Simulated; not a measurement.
# Al/BaSnO3/FeCo: conductance against the thickness of the layer, part 2 of 6

How fast does the current through Al/BaSnO3/FeCo fall with each added layer? The lower electrode is Al fcc(001) sqrt2 x sqrt2, the upper one FeCo B2(001) sqrt2 x sqrt2; the barrier is BaSnO3 perovskite(001) (SnO2 and BaO faces). In the first transport cell, after relaxation, the nearest pair of electrode and barrier is Al–O at 1.86 Å, along the normal, at the lower face and Co–O at 2.91 Å, along the normal, at the upper one. A cell of one octahedron a layer forbids their tilts. All share a net of side 4.19 Å, which strains the lower electrode by +3.7 %, the upper one by +4.3 % and the barrier by +0.0 %, against typed lattice constants near PBE's. The first steps treat the bulk electrodes alone.

PBE DFT, plane waves, PAW files (the session's first sound run).

So far: Starting point; The strained electrode, electrode Al fcc(001) sqrt2 x sqrt2, k-mesh 8×8×8.

## Step 3: Layer spacing of the electrode, electrode FeCo B2(001) sqrt2 x sqrt2, k-mesh 8×8×11

System of this step: FeCo. Symmetry: P4/mmm, No. 123, tetragonal system. The conventional cell has a = 2.963 Å, b = 2.963 Å, c = 2.754 Å, α = 90.00°, β = 90.00°, γ = 90.00°. Nearest to Fe lie 8 Co at 2.51 Å and 2 Fe at 2.75 Å. Co has 8 Fe at 2.51 Å and 2 Co at 2.75 Å nearest. Farther neighbours are not listed.

The electrode is held to the junction's net and relaxed along the normal; its spacing is used for the ideal lead layers.

File input.yaml:

```yaml
crystal:
  lattice:
    - [4.19, 0.0, 0.0]
    - [0.0, 4.19, 0.0]
    - [0.0, 0.0, 2.7540558108]
  atoms:
    - { symbol: Fe, position: [0.0, 0.0, 0.0], spin: 2.4 }
    - { symbol: Fe, position: [0.5, 0.5, 0.0], spin: 2.4 }
    - { symbol: Co, position: [0.5, 0.0, 0.5], spin: 1.7 }
    - { symbol: Co, position: [0.0, 0.5, 0.5], spin: 1.7 }
magnetization:
  spin_polarized: true
kpoints:
  mp_grid: { grid: [8, 8, 11] }
scf:
  occupations: { method: fermi_dirac, width: 0.1 }
  max_iter: 150
hamiltonian:
  xc: pbe
relax:
  f_tol: 0.01
  max_steps: 40
  cell: { fix: [a, b, angles] }
```

Command:

```bash
$ dft run input.yaml --threads 8 --pin off --max-ram 40960MiB --backend cuda --events-out ev --progress --plain --runs-dir out
```

Numbers of over 12 decimals in the logs are rounded to 6 here.

What it wrote:

```text
[...]
Crystal: 4 atoms, lattice volume = 48.350 Å³
Basis set: ecut = 420 eV, 933 PW (Γ), exchange–correlation on 60×60×40 points (8 copies of the dense FFT grid, shifted against one another)
Bands: 45, of which v1, the nominal top of the filled ones, is band 33 counted from 1 (32 counted from 0)
Symmetry: 32 space group operations
[...]
k-points: 90 of 704
[...]
Starting moments: Σ|m| = 8.2 μB on 4 of 4 sites
[...]
SCF iter   1: F=—  HF=-19212.306133 eV  |F-HF|=—  |Δ(HF+E_count)|=         —  Δρ=1.02e-1 (↑1.29e-2 ↓1.02e-1)  dr2=3.50e0  dr2_m=1.06e0  M=8.576 μB ∫|m|=8.703 μB  β_m=0.30  ethr=3.10e-3  ⟨swp⟩=4.8  Hψ=25754  notcnv=0  defer=3
[...]
spin=Collinear: Kerker preconditioning applied to the charge; magnetization (m = ρ↑ − ρ↓) channel mixes plain (no charge-response kernel on spin).
SCF iter   2: F=—  HF=-19211.344479 eV  |F-HF|=—  |Δ(HF+E_count)|=   9.62e-1  Δρ=6.14e-2 (↑3.31e-2 ↓6.14e-2)  dr2=3.62e-1  dr2_m=9.53e-1  M=8.802 μB ∫|m|=8.998 μB  β_m=0.47  ethr=3.10e-3  ⟨swp⟩=2.3  Hψ=13186  notcnv=0  defer=210
[...]
SCF iter   4: F=—  HF=-19213.495169 eV  |F-HF|=—  |Δ(HF+E_count)|=         —  Δρ=2.28e-2 (↑1.77e-2 ↓2.28e-2)  dr2=3.59e-1  dr2_m=6.40e-2  M=9.091 μB ∫|m|=9.635 μB  β_m=0.73  ethr=2.92e-5  ⟨swp⟩=2.3  Hψ=17519  notcnv=0  defer=210
[...]
SCF iter   5: F=—  HF=-19213.522849 eV  |F-HF|=—  |Δ(HF+E_count)|=   2.77e-2  Δρ=1.70e-2 (↑1.70e-2 ↓1.59e-2)  dr2=2.22e-1  dr2_m=3.45e-3  M=9.089 μB ∫|m|=9.661 μB  β_m=0.60  ethr=2.92e-5  ⟨swp⟩=3.1  Hψ=18650  notcnv=0  defer=210
[...]
SCF iter  14: F=-19213.461996 eV  HF=-19213.461996 eV  |F-HF|=3.53e-9  |Δ(HF+E_count)|=   2.05e-9  Δρ=2.09e-6 (↑7.70e-7 ↓2.09e-6)  dr2=3.68e-9  dr2_m=2.03e-10  M=9.091 μB ∫|m|=9.686 μB  ethr=1.19e-11  ⟨swp⟩=2.0  Hψ=20926  notcnv=0
SCF 1 converged in 14 iterations: F = -19213.461996 eV  dr2 = 3.68e-9
[...]
relax step   1: F+E_penalty+E_count = -19213.46199641 eV  Δ(F+E_penalty+E_count) = +0.000e0 eV  max|allowed force component| = 4.857e-26 eV/Å  Δτ_max = 0.0000 Å  P = -8.326 GPa  Ω = 48.350 Å³  fix = [a, b, alpha, beta, gamma]  reactions: a -11.074, b -11.074 GPa  (14 SCF iters, dr2 threshold 1.00e-7 eV, accepted)
[...]
Crystal: 4 atoms, lattice volume = 48.025 Å³
[...]
Starting moments: Σ|m| = 8.2 μB on 4 of 4 sites; this step starts from the density that it was given
[...]
SCF 2 converged in 8 iterations: F = -19213.466157 eV  dr2 = 1.31e-7
relax step   2: F+E_penalty+E_count = -19213.46615657 eV  Δ(F+E_penalty+E_count) = -4.160e-3 eV  max|allowed force component| = 5.196e-25 eV/Å  Δτ_max = 0.0000 Å  P = -7.213 GPa  Ω = 48.025 Å³  energy of the carried Pulay correction = +2.781e-4 eV  fix = [a, b, alpha, beta, gamma]  reactions: a -10.326, b -10.326 GPa  (8 SCF iters, dr2 threshold 4.00e-7 eV, accepted)
[...]
SCF 3 converged in 7 iterations: F = -19213.466829 eV  dr2 = 7.45e-8
relax step   3: F+E_penalty+E_count = -19213.46682883 eV  Δ(F+E_penalty+E_count) = -6.723e-4 eV  max|allowed force component| = 3.506e-25 eV/Å  Δτ_max = 0.0000 Å  P = -6.598 GPa  Ω = 47.851 Å³  energy of the carried Pulay correction = +4.279e-4 eV  fix = [a, b, alpha, beta, gamma]  reactions: a -9.911, b -9.911 GPa  (7 SCF iters, dr2 threshold 4.00e-7 eV, accepted)
[...]
SCF 4 converged in 9 iterations: F = -19213.466437 eV  dr2 = 1.59e-11
relax step   4: F+E_penalty+E_count = -19213.46643692 eV  Δ(F+E_penalty+E_count) = +3.919e-4 eV  max|allowed force component| = 8.078e-28 eV/Å  Δτ_max = 0.0000 Å  P = -6.603 GPa  Ω = 47.851 Å³  fix = [a, b, alpha, beta, gamma]  reactions: a -9.914, b -9.914 GPa  stress off target by 1.85e-2 GPa on what of the cell is left free  SCF on the basis re-selected at this cell (its energy is not comparable with the rows above)  (9 SCF iters)
[...]
SCF converged after 9 iterations
Magnetization: 9.0557 μB (37.5278 up, 28.4722 down)
Absolute magnetization: 9.6380 μB (∫|ρ↑−ρ↓|, with the PAW one-centre terms)
[...]
Per-site moments (μB) at R_I (Å): [(2.828562, 1.030943), (2.828562, 1.030943), (1.817742, 1.030943), (1.817742, 1.030943)]
Free energy (F): -19213.466437 eV
[...]
Internal energy: -19213.376103 eV  (E = F + TS)
E sigma→0 (E₀):  -19213.421270 eV
Entropy (-TS):   -0.090334 eV (-22.583 meV/atom)
Fermi energy:    17.454467 eV
[...]
--- Stress (GPa, compression-positive) ---
       -9.914241       0.000000      -0.000000
        0.000000      -9.914241      -0.000000
       -0.000000      -0.000000       0.018479
  P = ⅓ Tr σ = -6.6033 GPa (-66.033 kbar)
--- Band table (eV; the first three rows and the last of 180) ---
  k-point 0 ↑: bands = [... 29 lower, 15.4159, 15.5471, 15.6420, 16.5495, 16.5495, 16.6573, 16.7638, 16.7638, ... 8 higher]
  k-point 1 ↑: bands = [... 29 lower, 15.4199, 15.5517, 15.5796, 15.8409, 15.8409, 16.4011, 16.4011, 16.6081, ... 8 higher]
  k-point 2 ↑: bands = [... 29 lower, 15.3946, 15.4307, 15.4639, 15.5198, 15.5641, 16.0306, 16.0306, 16.4644, ... 8 higher]
  k-point 89 ↓: bands = [... 29 lower, 18.0064, 18.4619, 18.4619, 18.5682, 18.5682, 19.1565, 19.1565, 19.1731, ... 8 higher]
--- Relaxed structure (3 steps of the walk, 3 accepted, 1 SCFs on fresh bases) ---
[...]
cell:  # Å, volume = 47.8512 Å³
    - [4.19, 0, 0.0]
    - [0, 4.19, 0.0]
    - [0.0, 0.0, 2.725618]
  atoms:
    - { symbol: Fe, position: [0, 0, 0.0] }
    - { symbol: Fe, position: [0.500000, 0.500000, 0.0] }
    - { symbol: Co, position: [0.500000, 0, 0.5] }
    - { symbol: Co, position: [0, 0.500000, 0.5] }
```

It took 6 s on 1 × NVIDIA GB200 with 8 threads of Arm Neoverse V2, shared host; peak memory 1.1 GiB.

Step by step:

```csv
step,energy less that of the first step (eV),largest force component (eV/Å),pressure (GPa),volume (Å³)
1,0.0000,0.0000,-8.33,48.35
2,-0.0042,0.0000,-7.21,48.03
3,-0.0048,0.0000,-6.60,47.85
4,-0.0044,0.0000,-6.60,47.85
```

The log counts 1 steps on a newly chosen plane-wave basis, not all of them marked here; energy and pressure can jump at such steps.

Forces are held to the 32 operations that the run works with; a distortion that breaks them can't arise in this run.

```csv
cell as run,before,after,change
a (Å),4.190,4.190,+0.0 %
b (Å),4.190,4.190,+0.0 %
c (Å),2.754,2.726,-1.0 %
volume (Å³/atom),12.09,11.96,-1.0 %
```

The relaxed structure:

```cif
data_structure
_symmetry_space_group_name_H-M 'P 1'
_symmetry_Int_Tables_number 1
_cell_length_a 4.1900
_cell_length_b 4.1900
_cell_length_c 2.7256
_cell_angle_alpha 90.000
_cell_angle_beta 90.000
_cell_angle_gamma 90.000
_cell_volume 47.85
loop_
_atom_site_label
_atom_site_type_symbol
_atom_site_fract_x
_atom_site_fract_y
_atom_site_fract_z
_atom_site_occupancy
Fe1 Fe 0.00000 0.00000 0.00000 1
Fe2 Fe 0.50000 0.50000 0.00000 1
Co3 Co 0.50000 0.00000 0.50000 1
Co4 Co 0.00000 0.50000 0.50000 1
```

Numbers from this step:

| Quantity | Value |
| --- | --- |
| free energy | -19213.4664 eV |
| Fermi energy | 17.45 eV |
| total moment | 9.056 μB |
| absolute moment | 9.638 μB |
| pressure | -6.603 GPa |

## Step 4: Relaxing the interfaces

System of this step: Al/BaSnO3/FeCo. The cell holds 26 atoms: 8 Al, 6 O, 2 Sn, 2 Ba, 4 Co and 4 Fe. Cell: a = 4.190 Å, b = 4.190 Å, c = 37.699 Å, α = 90.0°, β = 90.0°, γ = 90.0°. Vacuum lies along c.

The starting distances are typed guesses, too rough for a quantity that is exponential in distance. A short slab in vacuum serves: only the barrier and the layers next to it are taken over, and later cells can add or drop layers in the barrier's middle. The dipole correction removes the field that unlike faces would set up across the vacuum.

File input.yaml:

```yaml
crystal:
  lattice:
    - [4.19, 0.0, 0.0]
    - [0.0, 4.19, 0.0]
    - [0.0, 0.0, 37.6985837162]
  atoms:
    - { symbol: Al, position: [0.5, 0.0, 0.2122095636] }
    - { symbol: Al, position: [0.0, 0.5, 0.2122095636] }
    - { symbol: Al, position: [0.0, 0.0, 0.2643998532] }
    - { symbol: Al, position: [0.5, 0.5, 0.2643998532] }
    - { symbol: Al, position: [0.5, 0.0, 0.3165901427] }
    - { symbol: Al, position: [0.0, 0.5, 0.3165901427] }
    - { symbol: Al, position: [0.0, 0.0, 0.3687804323] }
    - { symbol: Al, position: [0.5, 0.5, 0.3687804323] }
    - { symbol: O, position: [0.0, 0.0, 0.4197107276] }
    - { symbol: O, position: [0.5, 0.5, 0.4197107276] }
    - { symbol: Sn, position: [0.0, 0.5, 0.4197107276] }
    - { symbol: O, position: [0.0, 0.5, 0.475283107] }
    - { symbol: Ba, position: [0.5, 0.0, 0.475283107] }
    - { symbol: O, position: [0.0, 0.0, 0.5308554865] }
    - { symbol: O, position: [0.5, 0.5, 0.5308554865] }
    - { symbol: Sn, position: [0.0, 0.5, 0.5308554865] }
    - { symbol: O, position: [0.0, 0.5, 0.586427866] }
    - { symbol: Ba, position: [0.5, 0.0, 0.586427866] }
    - { symbol: Co, position: [0.0, 0.5, 0.6782085023], spin: 1.7 }
    - { symbol: Co, position: [0.5, 0.0, 0.6782085023], spin: 1.7 }
    - { symbol: Fe, position: [0.5, 0.5, 0.7147358136], spin: 2.4 }
    - { symbol: Fe, position: [0.0, 0.0, 0.7147358136], spin: 2.4 }
    - { symbol: Co, position: [0.0, 0.5, 0.751263125], spin: 1.7 }
    - { symbol: Co, position: [0.5, 0.0, 0.751263125], spin: 1.7 }
    - { symbol: Fe, position: [0.5, 0.5, 0.7877904364], spin: 2.4 }
    - { symbol: Fe, position: [0.0, 0.0, 0.7877904364], spin: 2.4 }
magnetization:
  spin_polarized: true
kpoints:
  mp_grid: { grid: [6, 6, 1] }
scf:
  occupations: { method: fermi_dirac, width: 0.1 }
  max_iter: 150
hamiltonian:
  xc: pbe
efield:
  axis: 3
  dipole_correction: true
relax:
  f_tol: 0.04
  max_steps: 60
output:
  forces: true
```

What it wrote:

```text
[...]
Crystal: 26 atoms, lattice volume = 661.840 Å³
Basis set: ecut = 420 eV, 12825 PW (Γ), exchange–correlation on 60×60×512 points (8 copies of the dense FFT grid, shifted against one another)
Bands: 155, of which v1, the nominal top of the filled ones, is band 120 counted from 1 (119 counted from 0)
Symmetry: 8 space group operations
k-points: 10 of 36
[...]
Starting moments: Σ|m| = 16.4 μB on 8 of 26 sites
[...]
SCF iter   1: F=—  HF=-70084.564652 eV  |F-HF|=—  |Δ(HF+E_count)|=         —  Δρ=4.59e-2 (↑4.05e-2 ↓4.59e-2)  dr2=9.85e1  dr2_m=2.77e0  M=17.913 μB ∫|m|=18.175 μB  β_m=1.00  ethr=3.10e-3  p=-0.000 e·Å  D=-2.00e-6 V/Å  ΔV_dip=0.00 eV  dr2_dipole=3.34e1  V_vac-E_F(+/−)=6.81/6.81 eV  ⟨swp⟩=12.2  Hψ=17995  notcnv=0  defer=67
[...]
efield: sawtooth ramp at fractional position 0.9500 (placed from the atoms, in the widest stretch of the axis that holds none; the zero of the levels goes with the place), width 0.1000; the density the first Hamiltonian is built on has a dipole p = -0.000 e·Å; the dipole correction subtracts the counter field D = -2.00e-6 V/Å, which shifts the + side's vacuum level by +0.00 eV against the − side's; the planar-averaged density in the ramp window peaks in size at 1.3e-5 e/Å³
[...]
spin=Collinear: LDOS preconditioning applied to the charge; magnetization (m = ρ↑ − ρ↓) channel mixes plain (no charge-response kernel on spin).
SCF iter   2: F=—  HF=-70075.484292 eV  |F-HF|=—  |Δ(HF+E_count)|=    9.08e0  Δρ=1.66e-2 (↑1.66e-2 ↓1.66e-2)  dr2=1.73e1  dr2_m=2.36e-1  M=18.421 μB ∫|m|=19.087 μB  β_m=0.39  ethr=3.10e-3  p=-0.026 e·Å  D=-7.20e-3 V/Å  ΔV_dip=0.27 eV  dr2_dipole=6.57e-2  V_vac-E_F(+/−)=5.72/5.45 eV  ⟨swp⟩=3.2  Hψ=6275  notcnv=0  defer=175
density mixer auto → msr1: a metal under ldos (density of states about μ 1.29 of a free-electron gas's, 154 screened modes)
[...]
SCF 1 converged in 13 iterations: F = -70077.983864 eV  dr2 = 8.36e-6
[...]
SCF 2 converged in 8 iterations: F = -70078.461614 eV  dr2 = 2.59e-5
[...]
SCF 3 converged in 9 iterations: F = -70078.782699 eV  dr2 = 1.02e-5
[...]
SCF 4 converged in 9 iterations: F = -70078.829980 eV  dr2 = 2.30e-5
[...]
SCF 5 converged in 9 iterations: F = -70078.854356 eV  dr2 = 1.67e-5
[...]
SCF 6 converged in 9 iterations: F = -70078.863980 eV  dr2 = 1.20e-6
[...]
SCF 7 converged in 11 iterations: F = -70078.865627 eV  dr2 = 4.95e-8
[...]
SCF converged after 11 iterations
[...]
Free energy (F): -70078.865627 eV
[...]
Internal energy: -70078.520304 eV  (E = F + TS)
E sigma→0 (E₀):  -70078.692965 eV
Entropy (-TS):   -0.345323 eV (-13.282 meV/atom)
Fermi energy:    5.130817 eV
Dipole field:    D = 0.007687 V/Å  (p = 0.028115 e·Å, saw-weighted, corrected)
Work function:   Φ+ = 3.9578 eV   Φ− = 4.2475 eV
Levels:          The Fermi level and band energies are counted from a zero that moves with the ramp; work functions are not
[...]
--- Forces (eV/Å), atoms counted from 1 ---
  atom   1  Al    -0.00000000     0.00000000     0.00075560
  atom   2  Al     0.00000000     0.00000000     0.00224766
  atom   3  Al    -0.00000000     0.00000000     0.00613196
  atom   4  Al    -0.00000000     0.00000000     0.00613196
  atom   5  Al     0.00000000     0.00000000     0.00139475
  atom   6  Al     0.00000000     0.00000000    -0.00502960
  atom   7  Al     0.00000000     0.00000000    -0.03171794
  atom   8  Al    -0.00000000     0.00000000    -0.03171794
  atom   9  O      0.00000000     0.00000000     0.02700339
  atom  10  O      0.00000000     0.00000000     0.02700339
  atom  11  Sn     0.00000000     0.00000000    -0.00548519
  atom  12  O     -0.00000000     0.00000000     0.01239341
  atom  13  Ba     0.00000000     0.00000000     0.00183288
  atom  14  O      0.00000000     0.00000000     0.00806224
  atom  15  O      0.00000000     0.00000000     0.00806224
  atom  16  Sn    -0.00000000     0.00000000    -0.00860064
  atom  17  O      0.00000000     0.00000000     0.00885989
  atom  18  Ba     0.00000000     0.00000000    -0.01376300
  atom  19  Co    -0.00000000     0.00000000    -0.01674581
  atom  20  Co    -0.00000000     0.00000000     0.00863536
  atom  21  Fe    -0.00000000     0.00000000    -0.00305772
  atom  22  Fe     0.00000000     0.00000000    -0.00305772
  atom  23  Co     0.00000000     0.00000000     0.00287330
  atom  24  Co    -0.00000000     0.00000000     0.00023705
  atom  25  Fe    -0.00000000     0.00000000    -0.00122184
  atom  26  Fe     0.00000000     0.00000000    -0.00122184
  max |Σ_I F_I| component: 5.83e-6 eV/Å
--- Relaxed structure (7 steps of the walk, 7 accepted, 0 SCFs on fresh bases) ---
  F+E_penalty+E_count = -70078.86562672 eV   max|allowed force component| = 3.172e-2 eV/Å
  atoms:
    - { symbol: Al, position: [0.5, 0.0, 0.214336] }
    - { symbol: Al, position: [0, 0.5, 0.215302] }
    - { symbol: Al, position: [0, 0.0, 0.268118] }
    - { symbol: Al, position: [0.5, 0.5, 0.268118] }
    - { symbol: Al, position: [0.5, 0.0, 0.321219] }
    - { symbol: Al, position: [0, 0.5, 0.319881] }
    - { symbol: Al, position: [0, 0.0, 0.369950] }
    - { symbol: Al, position: [0.5, 0.5, 0.369950] }
    - { symbol: O, position: [0, 0.0, 0.419298] }
    - { symbol: O, position: [0.5, 0.5, 0.419298] }
    - { symbol: Sn, position: [0, 0.5, 0.427194] }
    - { symbol: O, position: [0, 0.5, 0.480974] }
    - { symbol: Ba, position: [0.5, 0.0, 0.485779] }
    - { symbol: O, position: [0, 0.0, 0.535005] }
    - { symbol: O, position: [0.5, 0.5, 0.535005] }
    - { symbol: Sn, position: [0, 0.5, 0.540005] }
    - { symbol: O, position: [0, 0.5, 0.593514] }
    - { symbol: Ba, position: [0.5, 0.0, 0.595256] }
    - { symbol: Co, position: [0, 0.5, 0.670661] }
    - { symbol: Co, position: [0.5, 0.0, 0.674692] }
    - { symbol: Fe, position: [0.5, 0.5, 0.702716] }
    - { symbol: Fe, position: [0, 0.0, 0.702716] }
    - { symbol: Co, position: [0, 0.5, 0.742266] }
    - { symbol: Co, position: [0.5, 0.0, 0.742966] }
    - { symbol: Fe, position: [0.5, 0.5, 0.774429] }
    - { symbol: Fe, position: [0, 0.0, 0.774429] }
```

Wall time 16 s (1 × NVIDIA GB200 with 8 threads); peak memory 1.5 GiB; 73 s of CPU time.

Relaxation path:

```csv
step,energy less that of the first step (eV),largest force component (eV/Å)
1,0.0000,1.7290
2,-0.4778,0.8244
3,-0.7988,0.3700
4,-0.8461,0.3147
5,-0.8705,0.1839
6,-0.8801,0.0653
7,-0.8818,0.0317
```

Forces are held to the 8 operations that the run works with; a distortion that breaks them can't arise in this run.

The atoms that moved most (Å):

```csv
atom,dx,dy,dz,length
Fe25,0.000,0.000,-0.504,0.504
Fe26,0.000,0.000,-0.504,0.504
Fe21,0.000,0.000,-0.453,0.453
Fe22,0.000,0.000,-0.453,0.453
Ba13,0.000,0.000,0.396,0.396
Sn16,0.000,0.000,0.345,0.345
Co23,0.000,0.000,-0.339,0.339
Ba18,0.000,0.000,0.333,0.333
```

This step gave:

```yaml
free_energy: -70078.8656 eV
fermi_energy: 5.131 eV
total_moment: 18.61 μB
absolute_moment: 19.79 μB
work_function_upper_face: 3.958 eV
work_function_lower_face: 4.248 eV
dipole_moment: 0.02811 e·Å
dipole_field: 0.007687 V/Å
```

The largest force component on a free atom ends at 0.032 eV/Å. The work functions of the outer faces are 4.25 and 3.96 eV.

[end of part 2 of 6]

[Logs are printed without paths, hosts, clocks, repeated set-up lines and the standing remarks that a program may print on its own settings, such as how far it seeks lower states.]

[Hosts, paths, dates, database ids (printed as entryN), source tags and the programs' standing remarks are cut or masked in the printed files.]
